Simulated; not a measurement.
Records of electronic-structure calculations.

### 1T-MnSeTe monolayer in a perpendicular field

The cell holds 3 atoms: 1 Te, 1 Mn and 1 Se. Its edges and angles: a = 3.546 Å, b = 3.546 Å, c = 21.029 Å, α = 90.0°, β = 90.0°, γ = 120.0°. Vacuum lies along c.

```xyz
3
Lattice="3.5462 0.0000 0.0000 -1.7731 3.0711 0.0000 0.0000 0.0000 21.0287" Properties=species:S:1:pos:R:3
Te    1.7731    1.0237    9.0000
Mn    0.0000    0.0000   10.6948
Se    0.0000    2.0474   12.0287
```

```yaml
method: plane-wave DFT, LDA+U, built-in PAW (and 1 further level or step)
program: unnamed code
settings_of_one_run: cutoff 420 eV, 18×18×1 k-mesh, smearing width 0.05 eV, collinear spin, 1 layers, stack 1T-MnSeTe monolayer, Hubbard terms Mn d U_eff 2 eV, starting moments -0.15 3.26 -0.1 μB
cost: 9 runs, 7.6 min in all on 4 threads of Arm Neoverse V1, shared host (the runs of this entry)
notes: The run is spin-polarised, with a total moment of 3.15 μB a cell (absolute 3.92). The program’s warnings: filled band counts differ across k points, stability check not made and xc potential rough in thin density. There is no gap over 0.03 eV, with or without the field. Spin-orbit coupling is left out, which matters for the bands of elements this heavy.
gap_without_field: none
work_function_upper_face: 5.43 eV
step_between_the_vacuum_levels: 0.661 eV
equivalent_conductor_thickness_atoms_held: 5.57 Å
```

The induced dipole equals that of a perfect conductor 5.57 Å thick, while the outer atoms lie 3.03 Å apart. The two faces differ: the vacuum level above lies 0.66 eV higher than the one below.

[Logs are printed without paths, hosts, clocks, repeated set-up lines and the standing remarks that a program may print on its own settings, such as how far it seeks lower states.]

[Hosts, paths, dates, database ids (printed as entryN), source tags and the programs' standing remarks are cut or masked in the printed files.]

[Maps of the electrostatic potential energy from the program leave out the sawtooth potential of an applied field or a dipole correction, so their vacuum need not be flat; planar profiles and work functions include it.]
